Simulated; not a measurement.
# From LDA to G0W0: ZnCdTeSe (zincblende [001] superlattice), part 2 of 3

Aim: the quasiparticle gap of ZnCdTeSe (zincblende [001] superlattice), starting from LDA.

LDA, then G0W0 on it, plane waves, PAW. Known limits of the many-body steps: finite bands, screening cutoff and k mesh; no spin-orbit coupling in G0W0; d shells not analysed.

So far. Step 2 (The LDA band structure): Over mesh and path the gap is 0.478 eV, direct, at k = Γ.

### 3. One-shot GW

G0W0 replaces the xc potential by a self-energy built once from the orbitals of the start. Levels are corrected in the window of bands that the input names, at points of the mesh.

This step: G0W0 on LDA, plane waves, PAW.

Contents of input.yaml:

```yaml
crystal:
  lattice:
    - [4.2477516389, 0.0, 0.0]
    - [0.0, 4.2384241086, 0.0]
    - [0.0, 0.0, 23.9974504497]
  atoms:
    - { symbol: Cd, position: [0.0, 0.0, 0.0346465695] }
    - { symbol: Se, position: [0.5, 0.0, 0.097386858] }
    - { symbol: Cd, position: [0.5, 0.5, 0.1604098875] }
    - { symbol: Se, position: [0.0, 0.5, 0.2228865684] }
    - { symbol: Cd, position: [0.0, 0.0, 0.2857756091] }
    - { symbol: Se, position: [0.5, 0.0, 0.3482697111] }
    - { symbol: Cd, position: [0.5, 0.5, 0.4111120699] }
    - { symbol: Se, position: [0.0, 0.5, 0.4740668604] }
    - { symbol: Zn, position: [0.0, 0.0, 0.5266492238] }
    - { symbol: Te, position: [0.5, 0.0, 0.5885479153] }
    - { symbol: Zn, position: [0.5, 0.5, 0.6507445728] }
    - { symbol: Te, position: [0.0, 0.5, 0.7129711919] }
    - { symbol: Zn, position: [0.0, 0.0, 0.7754138374] }
    - { symbol: Te, position: [0.5, 0.0, 0.8376144462] }
    - { symbol: Zn, position: [0.5, 0.5, 0.9001038283] }
    - { symbol: Te, position: [0.0, 0.5, 0.9618497267] }
kpoints:
  mp_grid: { grid: [4, 4, 2] }
hamiltonian:
  xc: lda
scf:
  occupations: { method: fixed }
gw:
  n_empty_bands: 1289
  ecut_chi: 120.0
  qp_bands: [v4, c4]
  qp_kpoints: band_edges
  screening: { model: contour_deformation }
```

Launch:

```sh
$ dft run input.yaml --threads 3 --pin off --max-ram 92160MiB --backend cuda --events-out ev --progress --plain --runs-dir out --devices 1 --max-vram 13GiB
```

Numbers of over 12 decimals in the logs are rounded to 6 here.

What it wrote:

```text
GPUs: using 1 of 1 available (devices: 1).
[...]
GPU FFT provider: cuFFT
GPU libraries: cuBLAS 13.8.2, cuFFT 12.4.0, cuSOLVER 12.3.4
Crystal: 16 atoms, lattice volume = 432.045 Å³
Basis set: ecut = 420 eV, 8401 PW (Γ)
Bands: 154, of which v1, the nominal top of the filled ones, is band 128 counted from 1 (127 counted from 0)
Symmetry: 4 space group operations
[...]
k-points: 18 of 32
[...]
GPU buffer pool allocated for 145800 grid points (all kernels)
[...]
SCF iter   1: F=—  HF=-94305.744215 eV  |F-HF|=—  |Δ(HF+E_count)|=         —  Δρ=6.06e-3  dr2=1.33e-1  ethr=1.77e-3  ⟨swp⟩=5.0  Hψ=8649  notcnv=0  defer=412
[...]
SCF iter   9: F=-94305.706537 eV  HF=-94305.706537 eV  |F-HF|=6.53e-8  |Δ(HF+E_count)|=   4.53e-8  Δρ=4.44e-6  dr2=6.82e-8  ethr=3.91e-11  ⟨swp⟩=12.3  Hψ=13615  notcnv=0
SCF 1 converged in 9 iterations: F = -94305.706537 eV  dr2 = 6.82e-8
[...]
NSCF: frozen V_eff on 18 k-points
the band table was solved once the SCF had ended and its energy, with any forces and stress, was formed, with the checks that follow a solve (10060 applications of the Hamiltonian). They found nothing against the state; the energy, forces and stress were not computed again (output.eigenvalues in the input reference)
[...]
G₀W₀ screening: q 1/18
[... further progress lines ...]
SCF converged after 9 iterations
Free energy (F): -94305.706537 eV
[...]
Internal energy: -94305.706537 eV  (E = F + TS)
E sigma→0 (E₀):  -94305.706537 eV
Fermi energy:    7.784656 eV
[...]
--- Band table (eV; the first three rows and the last of 18) ---
  k-point 0: bands = [... 124 lower, 7.2253, 7.5321, 7.6751, 7.7847, 8.2581, 9.5966, 9.7755, 9.9603, ... 22 higher]
  k-point 1: bands = [... 124 lower, 7.3163, 7.3200, 7.6466, 7.7690, 8.6855, 9.0751, 9.9286, 9.9536, ... 22 higher]
  k-point 2: bands = [... 124 lower, 7.0879, 7.1294, 7.1711, 7.4748, 9.4593, 9.6261, 10.3048, 10.3524, ... 22 higher]
  k-point 17: bands = [... 124 lower, 5.3686, 5.3791, 5.3840, 5.4495, 10.2260, 10.2338, 10.2957, 10.3569, ... 22 higher]
--- G₀W₀: contour deformation, 8 samples at zero and on the imaginary axis and 2 off it, 32 q-points, 1289 empty bands' worth ---
  eigenvalues of the whole cell's RPA ε∞ on this k-mesh (on a slab, of 1 + 4πα/V) = 13.1394, 18.3964, 22.6705; static W/v taken at q = 0 is 0.013081
  gw.qp_kpoints: band_edges: 12 of 18 stored k-points solved, in 1 pass; an edge of the gap read off the rows below is read off those points alone
    valence top: of the k-points left out ik 9 came nearest to being solved in a further pass, in band 128 (counted from 1, as in the quasiparticle table): it holds the edge there only if its correction is more favourable than any solved in that band by at least 0.933 eV; those differ by 0.062 eV
    conduction bottom: of the k-points left out ik 10 came nearest to being solved in a further pass, in band 129 (counted from 1, as in the quasiparticle table): it holds the edge there only if its correction is more favourable than any solved in that band by at least 2.070 eV; those differ by 0.212 eV
  `?` marks the rows in doubt; gw_qp.tsv's column doubts and the gw_qp event give each row's grounds
    ik  band        ε_KS         Σx   Σc(E_QP)       V_xc       Z   E_QP_lin       E_QP  E_QP is
     0   125      7.2253   -18.6042     1.6623   -16.5434  0.7398     6.8002     6.8268  root
     0   126      7.5321   -19.1458     1.1463   -17.6730  0.7501     7.1940     7.2057  root
     0   127      7.6751   -19.4156     1.5487   -17.4811  0.7459     7.2667     7.2893  root
     0   128      7.7847   -19.0190     1.4691   -17.1793  0.7464     7.3946     7.4141  root
     0   129      8.2581   -10.5094    -3.2660   -14.2151  0.7725     8.7417     8.6978  root
     0   130      9.5966   -10.2276    -3.6396   -14.2463  0.7438    10.0041     9.9758  root
     0   131      9.7755   -10.0247    -3.7924   -14.2419  0.7403    10.2222    10.2003  root
     0   132      9.9603    -8.3183    -3.8140   -12.4771  0.7595    10.3204    10.3051  root
     1   125      7.3163   -19.5256     1.7384   -17.4037  0.7411     6.9106     6.9329  root
     1   126      7.3200   -19.2513     1.7053   -17.1549  0.7410     6.9047     6.9289  root
     1   127      7.6466   -19.2523     1.5382   -17.3248  0.7456     7.2337     7.2574  root
     1   128      7.7690   -18.9010     1.4608   -17.0690  0.7461     7.3782     7.3979  root
     1   129      8.6855   -12.0692    -2.6831   -15.0214  0.7625     8.9613     8.9546  root
     1   130      9.0751   -10.8390    -3.5779   -14.8548  0.7522     9.5746     9.5130  root ?
     1   131      9.9286    -7.5812    -3.7768   -11.6626  0.7627    10.2438    10.2332  root
     1   132      9.9536    -8.0640    -3.8000   -12.1943  0.7607    10.2974    10.2838  root
     2   125      7.0879   -18.8025     1.5719   -16.8431  0.7434     6.6777     6.7005  root
     2   126      7.1294   -18.7741     1.7239   -16.6443  0.7396     6.6946     6.7234  root
     2   127      7.1711   -18.3835     1.4640   -16.5377  0.7449     6.7677     6.7893  root
     2   128      7.4748   -19.0367     1.5936   -17.0462  0.7440     7.0519     7.0778  root
     2   129      9.4593    -9.4571    -3.7770   -13.6749  0.7637     9.9459     9.9000  root ?
     2   130      9.6261    -9.1463    -3.9244   -13.5252  0.7638    10.1409    10.0806  root ?
     2   131     10.3048    -9.6951    -4.1391   -14.3569  0.7534    10.8605    10.8275  root ?
     2   132     10.3524    -8.9814    -4.0419   -13.4476  0.7530    10.8155    10.7767  root
     3   125      6.9559   -18.3579     1.5235   -16.4516  0.7415     6.5508     6.5731  root
     3   126      7.0881   -17.9529     1.4077   -16.1691  0.7437     6.6912     6.7120  root
     3   127      7.1912   -19.1865     1.7570   -17.0322  0.7400     6.7681     6.7939  root
     3   128      7.4651   -18.9659     1.5873   -16.9802  0.7440     7.0403     7.0667  root
     3   129      9.4905    -9.6821    -3.7358   -13.8525  0.7622     9.9665     9.9250  root
     3   130      9.7540    -9.3620    -3.9027   -13.7115  0.7611    10.2527    10.2008  root
     3   131     10.0258    -9.2637    -4.0263   -13.7892  0.7581    10.5588    10.5250  root ?
     3   132     10.2804    -9.6063    -4.1383   -14.2734  0.7544    10.8407    10.8093  root ?
     4   125      6.7887   -18.0693     1.7665   -15.8756  0.7379     6.3238     6.3615  root
     4   126      6.7938   -18.0403     1.7504   -15.8676  0.7379     6.3362     6.3715  root
     4   127      6.8175   -18.0945     1.7551   -15.9150  0.7381     6.3567     6.3930  root
     4   128      6.8733   -17.8713     1.7057   -15.7490  0.7380     6.4236     6.4566  root
     4   129      9.4905    -8.9481    -3.9267   -13.3297  0.7672    10.0062     9.9454  root ?
     4   130      9.5145    -8.9419    -3.9475   -13.3471  0.7671    10.0371     9.9721  root ?
     4   131     10.2804    -9.2456    -4.1359   -13.8370  0.7523    10.8028    10.7359  root ?
     4   132     10.3086    -9.2503    -4.1576   -13.8659  0.7523    10.8371    10.7667  root ?
     5   125      6.7887   -18.0693     1.7665   -15.8756  0.7379     6.3238     6.3615  root
     5   126      6.7938   -18.0403     1.7504   -15.8676  0.7379     6.3362     6.3715  root
     5   127      6.8175   -18.0944     1.7550   -15.9149  0.7381     6.3567     6.3930  root
     5   128      6.8733   -17.8712     1.7057   -15.7488  0.7380     6.4236     6.4566  root
     5   129      9.6518    -9.2044    -3.9117   -13.5636  0.7634    10.1519    10.0994  root
     5   130      9.7099    -9.2453    -3.9430   -13.6397  0.7620    10.2182    10.1612  root ?
     5   131      9.8402    -9.0515    -4.0144   -13.5240  0.7630    10.3649    10.2983  root ?
     5   132      9.8676    -9.0968    -4.0171   -13.5711  0.7614    10.3902    10.3247  root ?
     6   125      7.0726   -18.8461     1.5872   -16.8727  0.7428     6.6638     6.6863  root
     6   126      7.1353   -18.5175     1.5007   -16.6307  0.7443     6.7267     6.7493  root
     6   127      7.2065   -18.5121     1.6576   -16.4504  0.7405     6.7742     6.8024  root
     6   128      7.6361   -18.5909     1.4983   -16.7163  0.7448     7.2390     7.2598  root
     6   129      9.4646    -9.3810    -3.7876   -13.6098  0.7627     9.9520     9.9058  root ?
     6   130      9.5620    -9.0694    -3.9016   -13.4220  0.7632    10.0688    10.0130  root ?
     6   131     10.1855    -9.1121    -4.1037   -13.6678  0.7547    10.6963    10.6376  root ?
     6   132     10.2965    -9.5848    -4.1287   -14.1733  0.7528    10.8264    10.7563  root ?
     7   125      6.9343   -18.4473     1.5540   -16.5115  0.7407     6.5303     6.5525  root
[...]
7   130      9.6804    -9.1936    -3.8890   -13.5258  0.7603    10.1721    10.1236  root ?
     7   131      9.9809    -9.2118    -4.0319   -13.6996  0.7586    10.5001    10.4367  root ?
     7   132     10.2380    -9.5613    -4.1200   -14.2027  0.7549    10.7908    10.7594  root ?
[...]
12   129      9.3971    -8.9379    -3.9249   -13.3177  0.7642     9.9129     9.8520  root ?
    12   130      9.5235    -8.8673    -3.9340   -13.2567  0.7674    10.0402     9.9788  root ?
    12   131     10.2089    -9.0672    -4.1489   -13.6729  0.7536    10.7327    10.6657  root ?
    12   132     10.3214    -9.2220    -4.1493   -13.8273  0.7522    10.8454    10.7774  root ?
[...]
13   129      9.5027    -9.1257    -3.9226   -13.4990  0.7599    10.0096     9.9534  root ?
    13   130      9.6963    -9.0255    -3.9041   -13.3750  0.7637    10.1922    10.1416  root ?
    13   131      9.8764    -9.1909    -4.0108   -13.7004  0.7613    10.4085    10.3751  root ?
    13   132      9.9092    -9.0838    -4.0123   -13.5511  0.7626    10.4263    10.3642  root ?
    16   125      5.4019   -16.6103     2.0862   -14.0839  0.7205     4.9157     4.9616  root ?
    16   126      5.4151   -16.7084     2.1022   -14.1613  0.7218     4.9208     4.9703  root ?
    16   127      5.4162   -16.7393     2.1135   -14.1819  0.7206     4.9239     4.9724  root
    16   128      5.4676   -16.2931     1.9685   -13.8921  0.7231     4.9942     5.0351  root
    16   129     10.0677    -6.8285    -3.6455   -10.7293  0.7725    10.3290    10.3230  root
    16   130     10.0740    -6.8392    -3.6433   -10.7351  0.7724    10.3326    10.3266  root
    16   131     10.2561    -8.7867    -3.7963   -12.9479  0.7609    10.6395    10.6210  root
    16   132     10.3098    -8.6816    -3.8107   -12.8574  0.7609    10.6934    10.6749  root
    17   125      5.3686   -16.3220     2.0436   -13.8396  0.7201     4.8848     4.9299  root ?
    17   126      5.3791   -16.6594     2.1052   -14.1112  0.7197     4.8882     4.9361  root
    17   127      5.3840   -16.6517     2.0963   -14.1104  0.7213     4.8892     4.9390  root ?
    17   128      5.4495   -16.1044     1.9367   -13.7374  0.7232     4.9794     5.0192  root
    17   129     10.2260    -7.0048    -3.6748   -10.9228  0.7680    10.4748    10.4692  root
    17   130     10.2338    -7.0435    -3.6675   -10.9465  0.7674    10.4745    10.4693  root
    17   131     10.2957    -8.8227    -3.8077   -12.9934  0.7594    10.6771    10.6587  root
    17   132     10.3569    -8.7073    -3.8222   -12.8910  0.7590    10.7366    10.7185  root
```

Elapsed: 7.5 min, on 1 × NVIDIA H100 80GB HBM3 (shared by 6 runs) with 3 threads of AMD EPYC 7R13 (Zen 3), shared host; peak memory 11 GiB.

Numbers from this step:

| Property | Result |
| --- | --- |
| bands summed | 1417 |
| RPA ε∞ on this mesh (eigenvalues) | 13.14, 18.40, 22.67 |
| plane waves in the screening matrix | 1303 |
| q-points in the mesh | 32 |
| G0W0 gap over the corrected points | 1.284 eV |
| k of the valence top | 0, 0, 0 |
| k of the conduction bottom | 0, 0, 0 |
| starting gap on the mesh | 0.4735 eV |
| Z at the valence top | 0.7464 |
| Z at the conduction bottom | 0.7725 |
| least direct G0W0 gap over the corrected points | 1.284 eV |

Over 12 of 18 irreducible mesh points the G0W0 gap is 1.284 eV, direct, at k = Γ. The LDA gap of this run on the mesh is 0.473 eV. The two states that bound the G0W0 gap lie that far apart at the start, so the correction of the gap is 1.284 − 0.473 = +0.811 eV. The start of this run differs from the step before in mesh (6×6×2 and 4×4×2). The program marks 32 of the 96 corrected levels as in doubt (Σc rises), neither edge state among them.

Labels follow the order of the start: v1 is the top filled band, c1 the lowest empty one; levels that stay degenerate share a row, the window can cut a multiplet, doubted levels are not marked in this list, bands outside the window were not corrected, and the list may be a part of the corrected levels. Levels before and after the correction, in eV, zero at the valence-band top of each column:

```csv
,conduction bottom,valence top
Kohn-Sham,0.47,0.00
G0W0,1.28,0.00
```

```csv
,level,occupation,energy (eV)
Kohn-Sham,Γ v4,2,-0.559
Kohn-Sham,Γ v3,2,-0.253
Kohn-Sham,Γ v2,2,-0.110
Kohn-Sham,Γ v1,2,0.000
Kohn-Sham,Γ c1,0,0.473
Kohn-Sham,Γ c2,0,1.812
Kohn-Sham,Γ c3,0,1.991
Kohn-Sham,Γ c4,0,2.176
G0W0,Γ v4,2,-0.587
G0W0,Γ v3,2,-0.208
G0W0,Γ v2,2,-0.125
G0W0,Γ v1,2,0.000
G0W0,Γ c1,0,1.284
G0W0,Γ c2,0,2.562
G0W0,Γ c3,0,2.786
G0W0,Γ c4,0,2.891
```

The parts of the quasiparticle energy for the two states that bound the G0W0 gap, in eV on the run's own scale (QP = start + Σx + Σc − Vxc, with Σc at the quasiparticle energy):

```csv
edge,k,band,start,Σx,Σc,Vxc,Z,QP
valence top,Γ,128,7.785,−19.019,1.469,−17.179,0.746,7.414
conduction bottom,Γ,129,8.258,−10.509,−3.266,−14.215,0.772,8.698
```

(Continued in part 3 of 3.)

[Paths, hosts, dates, memory and timing lines, banners, echoed tables and standing remarks are left out of the program output.]

[Logs are printed without paths, hosts, clocks, repeated set-up lines and the standing remarks that a program may print on its own settings, such as how far it seeks lower states.]

[Runs of the session that timed out or met a known fault of the program may be left out.]

[Cells called generated may have been cut or substituted from an entry of the Crystallography Open Database or the Materials Project.]

[Hosts, paths, dates, database ids (printed as entryN), source tags and the programs' standing remarks are cut or masked in the printed files.]

[Where an RPA ε∞ is given, it is that of the G0W0 mesh and is not shown converged in it. Names of k-points follow the symmetry that the program found, which can be lower than the space group named. Band edges on a path are those of the sampled points; other points can move an edge, and change direct to indirect where valleys lie close.]

[Hybrid gaps are those of their k-mesh and are not shown converged in it.]
